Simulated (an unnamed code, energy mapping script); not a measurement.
## TlCrCl3 in a distorted perovskite structure: energy mapping under PBEsol+U (3.32 eV) (octahedra turned by 6°)

How strongly do the moments of TlCrCl3 in a distorted perovskite structure couple under PBEsol+U (3.32 eV)? The plan is to run several orders and fit a Heisenberg model.

Program: the unnamed code. Level of theory: PBEsol with U = 3.32 eV on Cr d, ortho-atomic projectors; plane waves, U on orthogonalised atomic orbitals unless named otherwise, collinear spin, no spin–orbit coupling. Results are calculated unless marked as measured.

## (1) The starting structure

Symmetry: P4/mbm, No. 127, tetragonal system. Conventional cell: a = 6.905 Å, b = 6.905 Å, c = 4.910 Å, α = 90.00°, β = 90.00°, γ = 90.00°. Nearest to Tl lie 4 Cl at 3.29 Å. Nearest to Cr lie 6 Cl at 2.45 Å. Cl has 2 Cr at 2.45 Å nearest. Nearest to Cl lie 2 Cr at 2.45 Å. perovskite prototype, lattice guessed from radii. Farther neighbours and most contacts between anions are not listed.

As a file:

```cif
data_structure
_symmetry_space_group_name_H-M 'P4/mbm'
_symmetry_Int_Tables_number 127
_cell_length_a 6.9054
_cell_length_b 6.9054
_cell_length_c 4.9097
_cell_angle_alpha 90.000
_cell_angle_beta 90.000
_cell_angle_gamma 90.000
_cell_volume 234.12
loop_
_atom_site_label
_atom_site_type_symbol
_atom_site_symmetry_multiplicity
_atom_site_Wyckoff_symbol
_atom_site_fract_x
_atom_site_fract_y
_atom_site_fract_z
_atom_site_occupancy
Tl1 Tl 2 c 0.00000 0.50000 0.50000 1
Cr1 Cr 2 a 0.00000 0.00000 0.00000 1
Cl1 Cl 2 b 0.00000 0.00000 0.50000 1
Cl2 Cl 4 g 0.27628 0.22372 0.00000 1
```

This cell was built for the study (perovskite prototype, lattice guessed from radii), not taken from an experiment; the compound need not form in this structure.

The parent cell was relaxed beforehand in the unnamed code under PBEsol with U = 3.15 eV on Cr d, ortho-atomic projectors, from parallel moments.

This cell differs from the relaxed one by: octahedra turned by 6°. The bonds from the magnetic cation to the anions keep their length, so the cell shrinks in the plane.

The U corrects the self-interaction that lets semilocal functionals spread d and f electrons too far. Its value here is typed, not computed.

## (2) A run to fix the orbital filling

A corrected shell can settle in several orbital fillings. One parallel run, with an occupation width a fifth wider than the orders use, therefore is to supply the occupation matrices. All orders start from them.

Input file input.yaml:

```yaml
crystal:
  lattice:
    - [4.8828402309, 4.8828402309, 0.0]
    - [-4.8828402309, 4.8828402309, 0.0]
    - [0.0, 0.0, 4.90973628]
  atoms:
    - { symbol: Tl, position: [0.0, 0.5, 0.5] }
    - { symbol: Tl, position: [0.5, 0.0, 0.5] }
    - { symbol: Cr, position: [0.0, 0.0, 0.0], spin: 3.0 }
    - { symbol: Cr, position: [0.5, 0.5, 0.0], spin: 3.0 }
    - { symbol: Cl, position: [0.0, 0.0, 0.5] }
    - { symbol: Cl, position: [0.5, 0.5, 0.5] }
    - { symbol: Cl, position: [0.276276059, 0.223723941, 0.0] }
    - { symbol: Cl, position: [0.723723941, 0.776276059, 0.0] }
    - { symbol: Cl, position: [0.223723941, 0.723723941, 0.0] }
    - { symbol: Cl, position: [0.776276059, 0.276276059, 0.0] }
magnetization:
  spin_polarized: true
kpoints:
  mp_grid: { grid: [5, 5, 8] }
hamiltonian:
  xc: pbesol
  hubbard:
    sites: [{ species: Cr, l: d, u_eff: 3.32 }]
    projectors: ortho-atomic
scf:
  occupations: { method: fermi_dirac, width: 0.06 }
output:
  eigenvalues: true
```

Run with:

```sh
$ dft run input.yaml --threads 4 --pin off --max-ram 8192MiB --backend cpu --events-out ev --progress --plain --runs-dir out
```

Numbers of over 12 decimals in the logs are rounded to 6 here.

Output:

```text
Engine: dft, aarch64-unknown-linux-gnu
Pseudopotentials: kind: paw
Pseudopotential: Tl, paw, valence charge 13, recommended cutoff 420 eV (normal), Tl.paw
Pseudopotential: Cr, paw, valence charge 14, recommended cutoff 420 eV (normal), Cr.paw
Pseudopotential: Cl, paw, valence charge 7, recommended cutoff 420 eV (normal), Cl.paw
Functional definition: PBEsol
  exchange = pbesol_x
  correlation = pbesol_c
Crystal: 10 atoms, lattice volume = 234.117 Å³
Basis set: ecut = 420 eV, 4605 PW (Γ)
Bands: 62, of which v1, the nominal top of the filled ones, is band 48 counted from 1 (47 counted from 0)
Symmetry: 16 space group operations
Space group: P4/mbm (ITA 127), of the structure as read, at distance tolerance 6.2e-5 Å
Magnetic group: BNS 127.387 (UNI 1047), of the structure as read, at distance tolerance 6.2e-5 Å
k-points: 30 of 200
Non-local potential: Tl, projectors of the file, l = 0: 2, l = 1: 2, l = 2: 2, l = 3: 1
Non-local potential: Cr, projectors of the file, l = 0: 3, l = 1: 2, l = 2: 3, l = 3: 1
Non-local potential: Cl, projectors of the file, l = 0: 2, l = 1: 2, l = 2: 2
PAW form: soft (Blöchl's): semilocal exchange-correlation on the pseudo side does not see the compensation charge
PAW frozen core: Tl, regenerated for the run's functional, and the local potential with it (the file was generated under x = pbe(κ = 0.804, μ = 0.219515), c = pbe(β = 0.066725))
PAW frozen core: Cr, regenerated for the run's functional, and the local potential with it (the file was generated under x = pbe(κ = 0.804, μ = 0.219515), c = pbe(β = 0.066725))
PAW frozen core: Cl, regenerated for the run's functional, and the local potential with it (the file was generated under x = pbe(κ = 0.804, μ = 0.219515), c = pbe(β = 0.066725))
PAW one-centre angular grid: Tl, 590 points (default); XC on 64 Gauss nodes
PAW one-centre angular grid: Cr, 590 points (default); XC on 64 Gauss nodes
PAW one-centre angular grid: Cl, 110 points (default); XC on 64 Gauss nodes
Initial density: superposition of atomic densities (chi_scale 0.1, normalization cell, long waves kept (reshape's long-wave potential 0.02 eV rms))
Starting moments: Σ|m| = 6 μB on 2 of 10 sites
Initial wavefunctions: pseudopotential atomic-orbital guess
Functional: x = pbesol(κ = 0.804, μ = 0.123457), c = pbesol(β = 0.046)
SCF iter   1: F=—  HF=-35661.959620 eV  |F-HF|=—  |Δ(HF+E_count)|=         —  Δρ=4.85e-2 (↑4.85e-2 ↓2.32e-2)  dr2=9.37e0  dr2_m=1.55e0  M=8.000 μB ∫|m|=8.561 μB  β_m=1.00  ethr=3.10e-3  ⟨swp⟩=7.1  Hψ=14108  notcnv=0  defer=13
preconditioner: auto → Kerker (q_TF=auto, 2.352 Å⁻¹)  [metal: Δε(μ)=0.076 eV  Ē_g=10.715 eV  σ=0.060 eV  W_gap=0.29  n_scr=46 (ndim 8)  ℏωp=21.7 eV  f_vac=0.000  D(μ)=1.75/eV (n_scr^D=4)]
[...]
spin=Collinear: Kerker preconditioning applied to the charge; magnetization (m = ρ↑ − ρ↓) channel mixes plain (no charge-response kernel on spin).
[...]
an SCF along what the orbitals of the run's state read of its open shells (or to have them read: on a GPU, or by another smearing), with 8 of the crystal's symmetry operations given up (45 k-points in place of 30), reached no lower state that the run goes on to. This is no proof of a minimum
[...]
spin=Collinear: Kerker preconditioning applied to the charge; magnetization (m = ρ↑ − ρ↓) channel mixes plain (no charge-response kernel on spin).
[...]
an SCF along what the orbitals of the run's state read of its open shells (or to have them read: on a GPU, or by another smearing), with 8 of the crystal's symmetry operations given up (45 k-points in place of 30), reached no lower state that the run goes on to. This is no proof of a minimum
SCF converged after 14 iterations
Magnetization: 8.0000 μB (52.0000 up, 44.0000 down)
Absolute magnetization: 8.6080 μB (∫|ρ↑−ρ↓|, with the PAW one-centre terms)
Spin contamination: 0.1560 ħ² per cell (⟨S²⟩ above its minimum at these occupations)
Per-site moments (μB) at R_I (Å): [(0.00432181, 1.355601), (0.00432181, 1.355601), (3.544498, 1.01263310775), (3.544498, 1.01263310775), (-0.031753, 1.01263310775), (-0.031753, 1.01263310775), (-0.030897, 1.012633), (-0.030897, 1.012633), (-0.030897, 1.012633), (-0.030897, 1.012633)]
Free energy (F): -35661.072712 eV
Harris-Foulkes:  -35661.072712 eV  (|F-HF|=2.26e-9)
Internal energy: -35661.053635 eV  (E = F + TS)
E sigma→0 (E₀):  -35661.063174 eV
Entropy (-TS):   -0.019077 eV (-1.908 meV/atom)
Fermi energy:    6.628446 eV
--- Per-component energies (eV) ---
  E_band       = -725.879023
  E_kinetic    = 2311.499402
  E_local      = -7603.539488  (includes V_loc(G=0)·N_el)
  E_nonlocal   = 988.905380
  E_hartree    = 2981.768814
  E_xc         = -1366.152892
  E_vxc        = -1361.049980  (∫ρ·V_xc dr)
  E_hubbard    = 2.580157  (on-site DFT+U / exact-exchange correction)
  E_vhub       = -10.357370  (the Hubbard potential's part of the band-sum identity)
  E_paw        = -26225.736201  (= ΣΔE_a)
  E_vpaw       = -1014.868084  (= ΣTr[D̂ρ^β])
  E_aug_tail   = 0.001315  (compensation charges beyond the density's cutoff)
  E_ewald      = -6751.247245
  E_core_change = 0.867122  (= ΣΔE_core)
  E_smearing   = -0.019077  (= −TS)
  E_closure    = 0.000000  (closes the sum)
  Σ components = -35661.072712   (vs F -35661.072712, Δ=0.00e0)
--- Band table (eV; the first three rows and the last of 60) ---
  k-point 0 ↑: bands = [... 44 lower, 3.8845, 3.8845, 4.4103, 4.9735, 4.9735, 5.1864, 5.5410, 5.5888, ... 10 higher]
  k-point 1 ↑: bands = [... 44 lower, 4.1470, 4.1470, 4.4220, 4.9433, 4.9433, 5.1277, 5.5528, 5.8393, ... 10 higher]
  k-point 2 ↑: bands = [... 44 lower, 4.4420, 4.5370, 4.5370, 4.8816, 4.8816, 4.9953, 5.5080, 6.2784, ... 10 higher]
  k-point 29 ↓: bands = [... 44 lower, 9.5309, 9.5841, 10.1069, 10.1829, 10.3012, 10.3174, 10.3432, 10.3601, ... 10 higher]
Occupation matrices written to <dir>
```

Elapsed: 5.1 min, on 4 threads of Arm Neoverse V2, shared host; peak memory 3.5 GiB.

Reading the cycles: dr2 is the Hartree energy of the density residual (eV), the measure of convergence; HF is the Harris–Foulkes estimate of the energy, which meets the free energy F at convergence.

Numbers from this step:

- final state: ferromagnetic
- electrons in the corrected shells: 4.674, 4.674 e
- largest moment: 3.545 μB

## (3) Order 1: parallel, cell A of 10 atoms

The parallel order is the zero of energy for this cell and mesh.

This run holds the same structure in another cell (a 6.905 → 4.910 Å, c 4.910 → 6.905 Å).

Input file input.yaml:

```yaml
crystal:
  lattice:
    - [0.0, 0.0, 4.90973628]
    - [4.8828402309, 4.8828402309, 0.0]
    - [-4.8828402309, 4.8828402309, 0.0]
  atoms:
    - { symbol: Tl, position: [0.5, 0.0, 0.5] }
    - { symbol: Tl, position: [0.5, 0.5, 0.0] }
    - { symbol: Cr, position: [0.0, 0.0, 0.0], spin: 3.0 }
    - { symbol: Cr, position: [0.0, 0.5, 0.5], spin: 3.0 }
    - { symbol: Cl, position: [0.5, 0.0, 0.0] }
    - { symbol: Cl, position: [0.5, 0.5, 0.5] }
    - { symbol: Cl, position: [0.0, 0.276276059, 0.223723941] }
    - { symbol: Cl, position: [0.0, 0.723723941, 0.776276059] }
    - { symbol: Cl, position: [0.0, 0.223723941, 0.723723941] }
    - { symbol: Cl, position: [0.0, 0.776276059, 0.276276059] }
magnetization:
  spin_polarized: true
kpoints:
  mp_grid: { grid: [8, 5, 5] }
hamiltonian:
  xc: pbesol
  hubbard:
    sites:
      - { species: Cr, l: d, u_eff: 3.32 }
      - { site: 2, l: d, u_eff: 3.32, starting_ns: [{ spin: up, occupation_matrix: cr3_major }, { spin: down, occupation_matrix: cr3_minor }] }
      - { site: 3, l: d, u_eff: 3.32, starting_ns: [{ spin: up, occupation_matrix: cr4_major }, { spin: down, occupation_matrix: cr4_minor }] }
    projectors: ortho-atomic
    occupation_matrices:
      cr3_major:
        matrix:
          - [0.656, 0.0, 0.0, 0.0, 0.0]
          - [0.0, 0.993, 0.0, 0.0, 0.0]
          - [0.0, 0.0, 0.993, 0.0, 0.0]
          - [0.0, 0.0, 0.0, 0.708, 0.068]
          - [0.0, 0.0, 0.0, 0.068, 0.977]
      cr3_minor:
        matrix:
          - [0.114, 0.0, 0.0, 0.0, 0.0]
          - [0.0, 0.04, 0.0, 0.0, 0.0]
          - [0.0, 0.0, 0.04, 0.0, 0.0]
          - [0.0, 0.0, 0.0, 0.112, -0.013]
          - [0.0, 0.0, 0.0, -0.013, 0.042]
      cr4_major:
        matrix:
          - [0.656, 0.0, 0.0, 0.0, 0.0]
          - [0.0, 0.993, 0.0, 0.0, 0.0]
          - [0.0, 0.0, 0.993, 0.0, 0.0]
          - [0.0, 0.0, 0.0, 0.708, -0.068]
          - [0.0, 0.0, 0.0, -0.068, 0.977]
      cr4_minor:
        matrix:
          - [0.114, 0.0, 0.0, 0.0, 0.0]
          - [0.0, 0.04, 0.0, 0.0, 0.0]
          - [0.0, 0.0, 0.04, 0.0, 0.0]
          - [0.0, 0.0, 0.0, 0.112, 0.013]
          - [0.0, 0.0, 0.0, 0.013, 0.042]
scf:
  occupations: { method: fermi_dirac, width: 0.05 }
output:
  eigenvalues: true
```

Output:

```text
[...]
Crystal: 10 atoms, lattice volume = 234.117 Å³
Basis set: ecut = 420 eV, 4605 PW (Γ)
Bands: 62, of which v1, the nominal top of the filled ones, is band 48 counted from 1 (47 counted from 0)
Symmetry: 16 space group operations
[...]
k-points: 30 of 200
[...]
Starting moments: Σ|m| = 6 μB on 2 of 10 sites
[...]
SCF iter   1: F=—  HF=-35662.470614 eV  |F-HF|=—  |Δ(HF+E_count)|=         —  Δρ=4.60e-2 (↑4.60e-2 ↓2.36e-2)  dr2=8.16e0  dr2_m=1.52e0  M=8.000 μB ∫|m|=8.526 μB  β_m=1.00  ethr=3.10e-3  ⟨swp⟩=7.1  Hψ=14010  notcnv=0  defer=10
[...]
SCF iter  14: F=-35661.069751 eV  HF=-35661.069751 eV  |F-HF|=4.15e-9  |Δ(HF+E_count)|=   1.82e-8  Δρ=2.17e-6 (↑2.17e-6 ↓8.97e-7)  dr2=1.86e-8  dr2_m=1.54e-9  M=8.000 μB ∫|m|=8.613 μB  ethr=8.30e-11  ⟨swp⟩=1.0  Hψ=10097  notcnv=0
SCF 1 converged in 14 iterations: F = -35661.069751 eV  dr2 = 1.86e-8
[...]
SCF converged after 14 iterations
an eigenvalue changed by more than its tolerance at an iteration that met the thresholds in force, so the SCF went on 1 time: the last check found none over its tolerance
Magnetization: 8.0000 μB (52.0000 up, 44.0000 down)
Absolute magnetization: 8.6081 μB (∫|ρ↑−ρ↓|, with the PAW one-centre terms)
[...]
Per-site moments (μB) at R_I (Å): [(0.00432523, 1.355601), (0.00432523, 1.355601), (3.544519, 1.01263310775), (3.544519, 1.01263310775), (-0.031862, 1.01263310775), (-0.031862, 1.01263310775), (-0.030855, 1.012633), (-0.030855, 1.012633), (-0.030855, 1.012633), (-0.030855, 1.012633)]
Free energy (F): -35661.069751 eV
[...]
Internal energy: -35661.056052 eV  (E = F + TS)
E sigma→0 (E₀):  -35661.062902 eV
Entropy (-TS):   -0.013699 eV (-1.370 meV/atom)
Fermi energy:    6.628738 eV
[...]
--- Specified on-site occupations, and those of the state reported ---
  electrons in the specified blocks: 9.3500 specified, 9.3482 found
  site 3 (l=d) ↑: largest change of an orbital's occupation 0.0020; electrons 4.3270 specified, 4.3264 found; spectral distance 0.0027
[...]
site 3 (l=d) ↓: largest change of an orbital's occupation 0.0005; electrons 0.3480 specified, 0.3477 found; spectral distance 0.0002
[...]
--- Band table (eV; the first three rows and the last of 60) ---
  k-point 0 ↑: bands = [... 44 lower, 3.8847, 3.8847, 4.4108, 4.9733, 4.9733, 5.1857, 5.5451, 5.5867, ... 10 higher]
  k-point 1 ↑: bands = [... 44 lower, 4.0745, 4.1580, 4.4275, 4.8965, 4.9038, 5.2229, 5.6139, 5.7964, ... 10 higher]
  k-point 2 ↑: bands = [... 44 lower, 4.3812, 4.3956, 4.6856, 4.6919, 4.7037, 5.0465, 5.7343, 5.8143, ... 10 higher]
  k-point 29 ↓: bands = [... 44 lower, 9.5308, 9.5840, 10.1071, 10.1838, 10.3020, 10.3173, 10.3445, 10.3600, ... 10 higher]
Occupation matrices written to <dir>
```

Wall time 18 s (4 threads); peak memory 1.2 GiB; 70 s of CPU time.

Spin moment in the sphere by atom:

```csv
atom,spin moment in the sphere (μB)
Tl1,0.00
Tl2,0.00
Cr3,3.54
Cr4,3.54
Cl5,-0.03
Cl6,-0.03
Cl7,-0.03
Cl8,-0.03
Cl9,-0.03
Cl10,-0.03
```

The run ends ferromagnetic.

## (4) Compensated +− start in cell A (10 atoms)

This order reverses 4 of the 4 neighbours at 4.88 Å, counted for an average magnetic atom.

Changes to input.yaml since step 3:

```diff
@@ -9,3 +9,3 @@
     - { symbol: Cr, position: [0.0, 0.0, 0.0], spin: 3.0 }
-    - { symbol: Cr, position: [0.0, 0.5, 0.5], spin: 3.0 }
+    - { symbol: Cr, position: [0.0, 0.5, 0.5], spin: -3.0 }
     - { symbol: Cl, position: [0.5, 0.0, 0.0] }
@@ -26,3 +26,3 @@
       - { site: 2, l: d, u_eff: 3.32, starting_ns: [{ spin: up, occupation_matrix: cr3_major }, { spin: down, occupation_matrix: cr3_minor }] }
-      - { site: 3, l: d, u_eff: 3.32, starting_ns: [{ spin: up, occupation_matrix: cr4_major }, { spin: down, occupation_matrix: cr4_minor }] }
+      - { site: 3, l: d, u_eff: 3.32, starting_ns: [{ spin: up, occupation_matrix: cr4_minor }, { spin: down, occupation_matrix: cr4_major }] }
     projectors: ortho-atomic
```

Output:

```text
[...]
Crystal: 10 atoms, lattice volume = 234.117 Å³
Basis set: ecut = 420 eV, 4605 PW (Γ)
Bands: 62, of which v1, the nominal top of the filled ones, is band 48 counted from 1 (47 counted from 0)
Symmetry: 8 space group operations
[...]
k-points: 35 of 200
[...]
Starting moments: Σ|m| = 6 μB on 2 of 10 sites
Starting magnetic order: altermagnet, g-wave, planar spin-momentum locking; spin-degenerate planes through Γ normal to [0 0 1], [0 1 -1], [0 1 0], [0 1 1] of the run's lattice
[...]
SCF iter   1: F=—  HF=-35661.957191 eV  |F-HF|=—  |Δ(HF+E_count)|=         —  Δρ=3.57e-2 (↑3.57e-2 ↓3.57e-2)  dr2=8.16e0  dr2_m=1.38e0  M=0.000 μB ∫|m|=8.227 μB  β_m=1.00  ethr=3.10e-3  ⟨swp⟩=5.8  Hψ=15335  notcnv=0  defer=112
[...]
SCF iter  28: F=-35660.665403 eV  HF=-35660.665403 eV  |F-HF|=5.55e-8  |Δ(HF+E_count)|=   5.09e-9  Δρ=3.64e-6 (↑3.64e-6 ↓2.68e-6)  dr2=7.21e-8  dr2_m=1.01e-8  M=0.405 μB ∫|m|=8.141 μB  ethr=1.04e-10  ⟨swp⟩=9.6  Hψ=14306  notcnv=0
SCF 1 converged in 28 iterations: F = -35660.665403 eV  dr2 = 7.21e-8
[...]
SCF converged after 28 iterations
Magnetization: 0.4053 μB (48.2027 up, 47.7973 down)
Absolute magnetization: 8.1389 μB (∫|ρ↑−ρ↓|, with the PAW one-centre terms)
[...]
Per-site moments (μB) at R_I (Å): [(-0.000247647, 1.355601), (-0.000247647, 1.355601), (3.574390, 1.01263310775), (-3.308697, 1.01263310775), (-0.028900, 1.01263310775), (-0.010875, 1.01263310775), (0.022613, 1.012633), (0.022613, 1.012633), (0.022613, 1.012633), (0.022613, 1.012633)]
Free energy (F): -35660.665403 eV
[...]
Internal energy: -35660.649103 eV  (E = F + TS)
E sigma→0 (E₀):  -35660.657253 eV
Entropy (-TS):   -0.016300 eV (-1.630 meV/atom)
Fermi energy:    6.771620 eV
[...]
--- Specified on-site occupations, and those of the state reported ---
  electrons in the specified blocks: 9.3500 specified, 9.2402 found
[...]
--- Band table (eV; the first three rows and the last of 70) ---
  k-point 0 ↑: bands = [... 44 lower, 4.4449, 4.4557, 4.9119, 6.1114, 6.4924, 9.6778, 9.6877, 9.8197, ... 10 higher]
  k-point 1 ↑: bands = [... 44 lower, 4.4830, 4.5147, 5.0037, 6.2313, 6.5100, 9.6391, 9.7563, 9.8017, ... 10 higher]
  k-point 2 ↑: bands = [... 44 lower, 4.5370, 4.6020, 5.1019, 6.4286, 6.5352, 9.4435, 9.5059, 9.6948, ... 10 higher]
  k-point 34 ↓: bands = [... 44 lower, 4.5314, 4.9671, 5.0093, 6.9686, 7.1289, 9.5401, 9.5973, 10.1230, ... 10 higher]
Occupation matrices written to <dir>
```

Wall time 29 s (4 threads); peak memory 1.3 GiB.

Spin moment in the sphere by atom:

```csv
atom,spin moment in the sphere (μB)
Tl1,0.00
Tl2,0.00
Cr3,3.57
Cr4,-3.31
Cl5,-0.03
Cl6,-0.01
Cl7,0.02
Cl8,0.02
Cl9,0.02
Cl10,0.02
```

The run ends ferrimagnetic, 202.82 meV a magnetic atom above the parallel order of its cell, a difference that unlike orbital or electronic states can set, not exchange alone (energies taken at zero occupation width, not the printed F).

## (5) Mapping onto a Heisenberg model

Each energy difference is a sum of couplings weighted by the pairs that the order reverses. A few near shells are fitted to the differences by least squares. Energies are those extrapolated to zero occupation width, not the free energies F.

The orders side by side; each is measured from the parallel order in the same cell and on the same mesh:

```csv
order,atoms,energy (meV a magnetic atom),moments (μB),moments kept as typed,opposed neighbours at 4.88 Å
parallel,10,0.00,3.54,yes,0
compensated +−,10,202.82,3.31 to 3.57,yes,4
```

Couplings from the energies, with E = −Σ J e·e over ordered pairs:

```csv
pair,distance (Å),neighbours,J (meV)
Cr–Cr,4.88,4,25.4
```

## (6) Outcome

* couplings: not to be trusted

Between the runs the occupations of the corrected shell change by more than 0.2 electrons in one orbital, or the parallel runs differ in their moments. Whether a run was caught in another orbital state or the shell answers to the reversal itself, the energy differences hold more than the exchange of fixed moments, so a Heisenberg reading is in doubt. The cell was built from a prototype and relaxed before the change was imposed without further relaxation; a distortion that needs a larger cell, or another structure that the compound may prefer, is not captured.

[Logs and program files are shortened in this print: banners, set-up blocks, solver, clock and traceback lines can be left out without a mark of their own.]

[Logs are printed without paths, hosts, clocks, repeated set-up lines and the standing remarks that a program may print on its own settings, such as how far it seeks lower states.]

[Hosts, paths, dates, database ids (printed as entryN), source tags and the programs' standing remarks are cut or masked in the printed files.]

[Where a cell is said to come from a database of computed structures, the database is the Materials Project.]
